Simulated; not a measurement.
**What other settings do to the phonons of TiSeS monolayer, Janus**

Which inputs matter for the phonons of TiSeS monolayer, Janus, and which break the run?

Method: DFT LDA, scalar-relativistic, plane waves, PAW; PAW set soft_1.

### Step 1. The starting structure

The cell holds 3 atoms: 1 Ti, 1 S and 1 Se. Cell: a = 3.372 Å, b = 3.372 Å, c = 30.000 Å, α = 90.0°, β = 90.0°, γ = 120.0°. It derives from TiSeS. Vacuum lies along c.

### Step 2. Linear response at the zone centre

The cell comes from relaxations at this level that are not shown. The zone centre comes first: it holds the modes that light can see, as far as symmetry allows. No field response is asked, since the mesh shows no gap.

Contents of input.yaml:

```yaml
crystal:
  lattice:
    - [3.3719613617, 0.0, 0.0]
    - [-1.6859806809, 2.9202041998, 0.0]
    - [0.0, 0.0, 30.0]
  atoms:
    - { symbol: Ti, position: [0.0, 0.0, 0.3353018102] }
    - { symbol: S, position: [0.3333333333, 0.6666666667, 0.3799582103] }
    - { symbol: Se, position: [0.6666666667, 0.3333333333, 0.2814066462] }
  periodic: [true, true, false]
kpoints:
  mp_grid: { grid: [18, 18, 1] }
hamiltonian:
  xc: lda
  pseudopotentials: { kind: paw, paw: { folder: soft_1 }, xc_functional: pbe }
scf:
  occupations: { method: methfessel_paxton, width: 0.2 }
output:
  eigenvalues: true
phonons:
  method: dfpt
```

Launch:

```sh
$ dft run input.yaml --threads 4 --pin off --max-ram 16384MiB --backend cpu --events-out ev --progress --plain --runs-dir out
```

Numbers of over 12 decimals in the logs are rounded to 6 here.

Output:

```text
Engine: dft, aarch64-unknown-linux-gnu
Pseudopotentials: kind: paw
Pseudopotential: Ti, paw, valence charge 12, recommended cutoff 420 eV (normal), soft_1/Ti.paw
Pseudopotential: S, paw, valence charge 6, recommended cutoff 420 eV (normal), soft_1/S.paw
Pseudopotential: Se, paw, valence charge 16, recommended cutoff 420 eV (normal), soft_1/Se.paw
Functional definition: SPW92
  exchange = slater_x
  correlation = pw_c
Crystal: 3 atoms, lattice volume = 295.404 Å³
Basis set: ecut = 420 eV, 5825 PW (Γ), exchange–correlation on 48×48×432 points (8 copies of the dense FFT grid, shifted against one another)
Bands: 21, of which v1, the nominal top of the filled ones, is band 17 counted from 1 (16 counted from 0)
Symmetry: 6 space group operations
k-points: 91 of 324 (irreducible under 2 space group operations, time reversal used)
Non-local potential: Ti, projectors of the file, l = 0: 3, l = 1: 2, l = 2: 3, l = 3: 1
Non-local potential: S, projectors of the file, l = 0: 2, l = 1: 2, l = 2: 1
Non-local potential: Se, projectors of the file, l = 0: 2, l = 1: 2, l = 2: 3, l = 3: 1
PAW form: soft (Blöchl's): semilocal exchange-correlation on the pseudo side does not see the compensation charge
PAW frozen core: Ti, regenerated for the run's functional, and the local potential with it (the file was generated under x = pbe(κ = 0.804, μ = 0.219515), c = pbe(β = 0.066725))
PAW frozen core: S, regenerated for the run's functional, and the local potential with it (the file was generated under x = pbe(κ = 0.804, μ = 0.219515), c = pbe(β = 0.066725))
PAW frozen core: Se, regenerated for the run's functional, and the local potential with it (the file was generated under x = pbe(κ = 0.804, μ = 0.219515), c = pbe(β = 0.066725))
PAW one-centre angular grid: Ti, 590 points (default); XC on 64 Gauss nodes
PAW one-centre angular grid: S, 110 points (default); XC on 64 Gauss nodes
PAW one-centre angular grid: Se, 590 points (default); XC on 64 Gauss nodes
Initial density: superposition of atomic densities (neutral atoms: chi_scale 0, normalization atom)
Initial wavefunctions: pseudopotential atomic-orbital guess
Functional: x = slater, c = lda
SCF iter   1: F=—  HF=-8707.496614 eV  |F-HF|=—  |Δ(HF+E_count)|=         —  Δρ=2.47e-2  dr2=2.44e0  ethr=3.10e-3  ⟨swp⟩=15.1  Hψ=16068  notcnv=0
preconditioner: auto → LDOS  [metal: Δε(μ)=0.082 eV  Ē_g=7.628 eV  σ=0.200 eV  W_gap=0.33  n_scr=18 (ndim 8)  ℏωp=8.6 eV  f_vac=0.766  D(μ)=0.56/eV (n_scr^D=4)  β→1.0]
SCF iter   2: F=—  HF=-8708.055711 eV  |F-HF|=—  |Δ(HF+E_count)|=   5.59e-1  S|Δr|=    0.00e0  Δρ=3.10e-2  dr2=4.77e0  ethr=3.10e-3  ⟨swp⟩=4.3  Hψ=5707  notcnv=0  defer=1
SCF iter   3: F=—  HF=-8706.770926 eV  |F-HF|=—  |Δ(HF+E_count)|=    1.28e0  S|Δr|=    0.00e0  Δρ=5.77e-3  dr2=1.46e-1  ethr=3.10e-3  ⟨swp⟩=4.2  Hψ=4880  notcnv=0
SCF iter   4: F=—  HF=-8706.747132 eV  |F-HF|=—  |Δ(HF+E_count)|=   2.38e-2  S|Δr|=    0.00e0  Δρ=1.88e-3  dr2=1.89e-2  ethr=4.30e-4  ⟨swp⟩=3.1  Hψ=4815  notcnv=0
SCF iter   5: F=—  HF=-8706.742180 eV  |F-HF|=—  |Δ(HF+E_count)|=   4.95e-3  S|Δr|=    0.00e0  Δρ=4.90e-4  dr2=5.31e-4  ethr=5.57e-5  ⟨swp⟩=3.1  Hψ=3352  notcnv=0
SCF iter   6: F=—  HF=-8706.742063 eV  |F-HF|=—  |Δ(HF+E_count)|=   1.16e-4  S|Δr|=    0.00e0  Δρ=2.11e-4  dr2=2.37e-4  ethr=1.56e-6  ⟨swp⟩=3.7  Hψ=4148  notcnv=0
SCF iter   7: F=—  HF=-8706.742031 eV  |F-HF|=—  |Δ(HF+E_count)|=   3.20e-5  S|Δr|=    0.00e0  Δρ=3.64e-5  dr2=2.86e-5  ethr=6.97e-7  ⟨swp⟩=2.8  Hψ=2965  notcnv=0
SCF iter   8: F=—  HF=-8706.742027 eV  |F-HF|=—  |Δ(HF+E_count)|=   3.59e-6  S|Δr|=    0.00e0  Δρ=1.41e-5  dr2=7.35e-7  ethr=8.41e-8  ⟨swp⟩=3.0  Hψ=3362  notcnv=0
SCF iter   9: F=—  HF=-8706.742025 eV  |F-HF|=—  |Δ(HF+E_count)|=   2.44e-6  S|Δr|=    0.00e0  Δρ=3.57e-6  dr2=4.33e-8  ethr=2.16e-9  ⟨swp⟩=3.4  Hψ=4392  notcnv=0
SCF iter  10: F=—  HF=-8706.742025 eV  |F-HF|=—  |Δ(HF+E_count)|=   1.37e-7  S|Δr|=    0.00e0  Δρ=7.84e-7  dr2=2.32e-9  ethr=1.27e-10  ⟨swp⟩=3.1  Hψ=3393  notcnv=0
SCF iter  11: F=—  HF=-8706.742025 eV  |F-HF|=—  |Δ(HF+E_count)|=   2.23e-8  S|Δr|=    0.00e0  Δρ=2.65e-7  dr2=2.18e-10  ethr=6.83e-12  ⟨swp⟩=3.4  Hψ=4161  notcnv=0
SCF iter  12: F=—  HF=-8706.742025 eV  |F-HF|=—  |Δ(HF+E_count)|=   5.42e-9  S|Δr|=    0.00e0  Δρ=7.57e-8  dr2=1.22e-11  ethr=1.00e-12  ⟨swp⟩=2.9  Hψ=3332  notcnv=0
SCF iter  13: F=-8706.742025 eV  HF=-8706.742025 eV  |F-HF|=1.29e-10  |Δ(HF+E_count)|=   1.53e-9  S|Δr|=    0.00e0  Δρ=1.63e-8  dr2=1.05e-12  ethr=1.00e-12  ⟨swp⟩=13.6  Hψ=13531  notcnv=0
SCF 1 converged in 13 iterations: F = -8706.742025 eV  dr2 = 1.05e-12
  greatest PAW one-centre occupation: 1.000 electrons in one spin orbital (limit 2), on the Se atom at site 2 (counted from 0), in its partial waves of l = 2
DFPT response loops at Γ: preconditioner auto → none (partly filled bands, converged f_vac=0.774); β = 0.50; Broyden in place of MSR1
SCF converged after 13 iterations
Stability not checked: this state was not tested for a lower state beside it, because cold or Methfessel-Paxton smearing, or corrected tetrahedra, fill the levels in a way that the test cannot read (fill_not_monotonic; see scf.lower_state_search)
Free energy (F): -8706.742025 eV
Harris-Foulkes:  -8706.742025 eV  (|F-HF|=1.29e-10)
Internal energy: -8706.741841 eV  (E = F + TS)
E sigma→0 (E₀):  -8706.741979 eV
Entropy (-TS):   -0.000184 eV (-0.061 meV/atom)
Fermi energy:    -5.599267 eV
--- Per-component energies (eV) ---
  E_band       = -1063.995864
  E_kinetic    = 498.774282
  E_local      = -68378.712959  (includes V_loc(G=0)·N_el)
  E_nonlocal   = -250.645715
  E_hartree    = 33882.213751
  E_xc         = -289.052372
  E_vxc        = -319.766858  (∫ρ·V_xc dr)
  E_paw        = -3615.801748  (= ΣΔE_a)
  E_vpaw       = -378.071653  (= ΣTr[D̂ρ^β])
  E_aug_tail   = -0.000433  (compensation charges beyond the density's cutoff)
  E_ewald      = 29443.786846
  E_core_change = 2.696508  (= ΣΔE_core)
  E_smearing   = -0.000184  (= −TS)
  E_closure    = 0.000000  (closes the sum)
  Σ components = -8706.742025   (vs F -8706.742025, Δ=0.00e0)
--- Band table (eV; the first three rows and the last of 91) ---
  k-point 0: bands = [... 13 lower, -8.2765, -7.3328, -5.1324, -5.1324, -5.0063, -5.0063, -4.6268, -1.7268]
  k-point 1: bands = [... 13 lower, -8.2657, -7.1967, -5.6071, -5.4575, -4.9198, -4.6933, -4.4514, -1.9281]
  k-point 2: bands = [... 13 lower, -8.2377, -6.9790, -6.3431, -5.8174, -4.9608, -4.3735, -4.2294, -2.3260]
  k-point 90: bands = [... 13 lower, -8.8760, -8.5443, -8.1705, -7.5370, -4.6455, -4.1369, -3.7810, -2.7491]
--- Phonons (Γ-DFPT): 6 representative perturbations + reference, on 91 of 324 k-points (Σ response iterations 29) ---
  k mesh reduced under 2 symmetry operations, with k and −k counted as one. Each operation leaves every solved perturbation unchanged. A smaller set is not used because it would not reduce the number of displacements times k-points to solve
  ASR residual: 2.564e-5 → 0.000e0 eV/Å²; symmetrization residual: 2.187e-5 eV/Å²
  ASR residual per site (eV/Å²): 2.56e-5 2.04e-5 1.17e-5
  Γ frequencies (cm⁻¹): 0.00 0.00 0.00 137.98 137.98 243.14 243.14 250.02 377.48
  non-analytic LO–TO correction: not included (Born effective charges unavailable; polar crystals: no LO–TO splitting at Γ)
```

Wall time 2.1 min (4 threads of Arm Neoverse V1, shared host); peak memory 2.1 GiB.

The column dr2 measures how far the density is from self-consistency, as an energy; F and HF (Harris–Foulkes) agree once it is small.

This step gave:

* gap on the k-mesh: 0 eV
* sum-rule residual before enforcement: 2.56e-5 eV/Å²
* point group: 3m
* area per atom: 3.282 Å²
* highest optical mode at the zone centre (no LO-TO term): 377.5 cm⁻¹
* lowest optical zone-centre mode: 138.0 cm⁻¹

Patterns of degenerate modes are one choice out of their space. The modes at Γ (shares of kinetic energy by element, %):

```
mode  frequency (cm⁻¹)  symmetry  Ti %  S %  Se %
   1               0.0  acoustic    30   20    50
   2               0.0  acoustic    30   20    50
   3               0.0  acoustic    30   20    50
   4             138.0         E    46    7    48
   5             138.0         E    46    7    48
   6             243.1         E    24   73     3
   7             243.1         E    24   73     3
   8             250.0        A1    15   37    48
   9             377.5        A1    55   43     3
```

Displacements in mode 4 (138.0 cm⁻¹), the largest set to 1:
```
Ti1 -0.11 -1.00  0.00
S2  -0.05 -0.47  0.00
Se3  0.09  0.79  0.00
```

Displacements in mode 8 (250.0 cm⁻¹), the largest set to 1:
```
Ti1  0.00  0.00 -0.52
S2   0.00  0.00 -1.00
Se3  0.00  0.00  0.72
```

Before it was imposed, the acoustic sum rule was missed by 2.6e-5 eV/Å². Small misses are needed for a sound result but don't prove that mesh and cutoff are converged. The lowest optical mode is real, 138 cm⁻¹.

### Step 3. Response at finite wavevector

Stability and thermal properties need the whole zone. Linear response on a 6×6×1 q mesh gives force constants as far as a supercell of that size would.

input.yaml, as its differences from that of step 2:

```diff
@@ -21 +21,10 @@
   method: dfpt
+  qmesh: [6, 6, 1]
+  temperatures: { t_max: 1000, t_step: 50 }
+  qpath:
+    path:
+      - [0.0, 0.0, 0.0]
+      - [0.5, 0.0, 0.0]
+      - [0.33333333, 0.33333333, 0.0]
+      - [0.0, 0.0, 0.0]
+    npoints: 10
```

Output:

```text
[...]
Crystal: 3 atoms, lattice volume = 295.404 Å³
Basis set: ecut = 420 eV, 5825 PW (Γ), exchange–correlation on 48×48×432 points (8 copies of the dense FFT grid, shifted against one another)
Bands: 21, of which v1, the nominal top of the filled ones, is band 17 counted from 1 (16 counted from 0)
Symmetry: 6 space group operations
k-points: 37 of 324 (time reversal used)
[...]
SCF iter   1: F=—  HF=-8707.496919 eV  |F-HF|=—  |Δ(HF+E_count)|=         —  Δρ=2.47e-2  dr2=2.44e0  ethr=3.10e-3  ⟨swp⟩=15.0  Hψ=6513  notcnv=0
[...]
SCF iter  13: F=-8706.742025 eV  HF=-8706.742025 eV  |F-HF|=4.55e-11  |Δ(HF+E_count)|=   1.59e-9  S|Δr|=    0.00e0  Δρ=1.71e-8  dr2=9.78e-13  ethr=1.00e-12  ⟨swp⟩=13.4  Hψ=5465  notcnv=0
SCF 1 converged in 13 iterations: F = -8706.742025 eV  dr2 = 9.78e-13
[...]
phonons: the bands overlap, so this run is a metal and interpolates without the dipole-dipole term. If the crystal is really an insulator or semiconductor, its LO-TO splitting is missing
NSCF: frozen V_eff on 37 k-points
[...]
DFPT response loops at q = (0, 0, 0) (fractional): preconditioner auto → none (partly filled bands, converged f_vac=0.774); β = 0.50; Broyden in place of MSR1
[...]
SCF converged after 13 iterations
[...]
Free energy (F): -8706.742025 eV
[...]
Internal energy: -8706.741841 eV  (E = F + TS)
E sigma→0 (E₀):  -8706.741979 eV
Entropy (-TS):   -0.000184 eV (-0.061 meV/atom)
Fermi energy:    -5.599267 eV
[...]
--- Band table (eV; the first three rows and the last of 37) ---
  k-point 0: bands = [... 13 lower, -8.2765, -7.3328, -5.1324, -5.1324, -5.0063, -5.0063, -4.6268, -1.7268]
  k-point 1: bands = [... 13 lower, -8.2657, -7.1967, -5.6071, -5.4575, -4.9198, -4.6933, -4.4514, -1.9281]
  k-point 2: bands = [... 13 lower, -8.2377, -6.9790, -6.3431, -5.8174, -4.9608, -4.3735, -4.2294, -2.3260]
  k-point 36: bands = [... 13 lower, -9.8465, -8.5071, -8.1427, -8.0012, -4.3499, -4.0534, -3.9764, -2.4119]
--- Phonons (Γ-DFPT): 6 representative perturbations + reference (Σ response iterations 29) ---
  ASR residual: 3.058e-5 → 0.000e0 eV/Å²; symmetrization residual: 7.576e-6 eV/Å²
  ASR residual per site (eV/Å²): 3.06e-5 1.18e-5 1.17e-5
  Γ frequencies (cm⁻¹): 0.00 0.00 0.00 137.98 137.98 243.14 243.14 250.02 377.48
--- Phonons (arbitrary-q DFPT): 7 irreducible q on the 6×6×1 mesh ---
  q = [0.0000, 0.0000, 0.0000] (star 1, of the zone-centre solve; hermiticity 9.83e-7, symmetrization 6.19e-11): -0.00 0.00 0.00 137.98 137.98 243.14 243.14 250.02 377.48
  q = [0.0000, 0.1667, 0.0000] (star 6, 9 solved perturbations on 171 of 324 k-point pairs; hermiticity 1.18e-6, symmetrization 1.25e-9): 25.32 60.67 95.37 141.67 175.10 243.39 249.07 289.58 366.79
[...]
q = [0.1667, 0.1667, 0.0000] (star 6, 6 solved perturbations in 1485 linear systems a pass and spin channel, the states on 324 of 324 k-point pairs; hermiticity 1.03e-6, symmetrization 9.98e-10): 61.44 98.31 144.02 167.84 210.95 235.45 268.39 321.33 355.55
[...]
sum rule: each row above includes the acoustic sum rule's correction from the zone centre's row sums; it moved no ω² by more than (0.42 cm⁻¹)²
  mesh force constants: q→R imaginary residual 2.87e-18; ASR residual 3.058e-5 → 0.000e0 eV/Å²; symmetrization residual 1.066e-14 eV/Å²
  interpolated dispersion: 31 rows × 9 modes
  density of states and harmonic sums: on the 24×24×1 q-mesh, interpolated from the force constants of a 6×6×1 supercell (no non-analytic term)
  largest difference from the sums on the solved wave vectors: F 4.16e-2 eV, S 5.42e-5 and C_V 1.26e-5 eV/K
  zero-point energy: 0.114852 eV/cell   skipped modes (ω ≤ 0): 5, of them read as no rigid motion or as one in doubt: 2 (1.562e-2 modes/cell left out, lowest -37.31 cm⁻¹)   left out of the sums: 2.31e-3 of the cell's modes: C_V's classical limit lies that fraction below 3 k_B per atom; for a crystal, a wire or a layer, F and S can be off by more, and a phonons.interpolated_qmesh denser along its periods is the remedy for the sampling
```

It took 30 min on 4 threads; peak memory 4.2 GiB.

Numbers from this step:

- sum-rule residual before enforcement: 3.06e-5 eV/Å²
- lowest frequency on the path: -37.31 cm⁻¹
- highest frequency on the path or at a solved wavevector: 377.5 cm⁻¹
- lowest mode on the q mesh (acoustic modes at Γ apart): -37.31 cm⁻¹

Frequencies (cm⁻¹) solved at each irreducible wavevector; negative means imaginary. Frequencies by wavevector, by row:

```
q in reciprocal lattice units  star  mode 1  mode 2  mode 3  mode 4  mode 5  mode 6  mode 7  mode 8  mode 9
                        0 0 0     1       0       0       0     138     138   243.1   243.1     250   377.5
                   0 0.1667 0     6    25.3    60.7    95.4   141.7   175.1   243.4   249.1   289.6   366.8
                   0 0.3333 0     6      77   100.6   123.3   155.7   214.7   237.5   239.9   311.4   359.3
                     0 -0.5 0     3   -37.3   104.6   133.3   167.3   212.6   231.6   233.9   316.5   362.7
              0.1667 0.1667 0     6    61.4    98.3     144   167.8   210.9   235.4   268.4   321.3   355.6
              0.1667 0.3333 0    12    94.9   133.7   164.1   188.8   214.8   232.2   285.1   314.2   355.3
              0.3333 0.3333 0     2      99   149.9   164.8   211.8     214   227.2   311.5   313.4   343.3
```

Symmetry leaves 7 wavevectors to solve. The lowest mode among them, the acoustic zeros apart, lies at q = (0, -0.5, 0) and is imaginary, 37.3i cm⁻¹, so the energy falls along it.

### Step 4. Test: a supercell key

The change under test: a supercell key. Against the base run the input also has no q mesh and a cap on SCF iterations.

This step: DFT LDA, scalar-relativistic, plane waves, PAW.

input.yaml, the sections that differ from step 3:

```yaml
scf:
  occupations: { method: methfessel_paxton, width: 0.2 }
  max_iter: 100
phonons:
  method: dfpt
  supercell: [2, 2, 2]
# crystal, kpoints, hamiltonian, output: as in step 3
```

Output:

```text
Error: invalid value for `phonons.supercell`: set with method: dfpt — a finite-displacement knob: the key is read under method: fd alone, which displaces atoms in that supercell; dfpt displaces nothing. How far the force constants reach is set under fd by supercell's repeats or qmesh's divisions, and under dfpt by the divisions of qmesh, the mesh of wave vectors that it solves, the costly one; without qmesh dfpt forms no density of states and no thermodynamic sums. Remove supercell
```

Elapsed: 0.02 s, on 4 threads; peak memory 0.033 GiB.

The program refused the input before any cycle.

The program's message: “Error: invalid value for `phonons.supercell`: set with method: dfpt — a finite-displacement knob: the key is read under method: fd alone, which displaces atoms in that supercell; dfpt displaces nothin …”

The fault put into the input: a supercell asked of linear response.

(Continued in part 2 of 2.)

[Logs are printed without paths, hosts, clocks, repeated set-up lines and the standing remarks that a program may print on its own settings, such as how far it seeks lower states.]

[Hosts, paths, dates, database ids (printed as entryN), source tags and the programs' standing remarks are cut or masked in the printed files.]
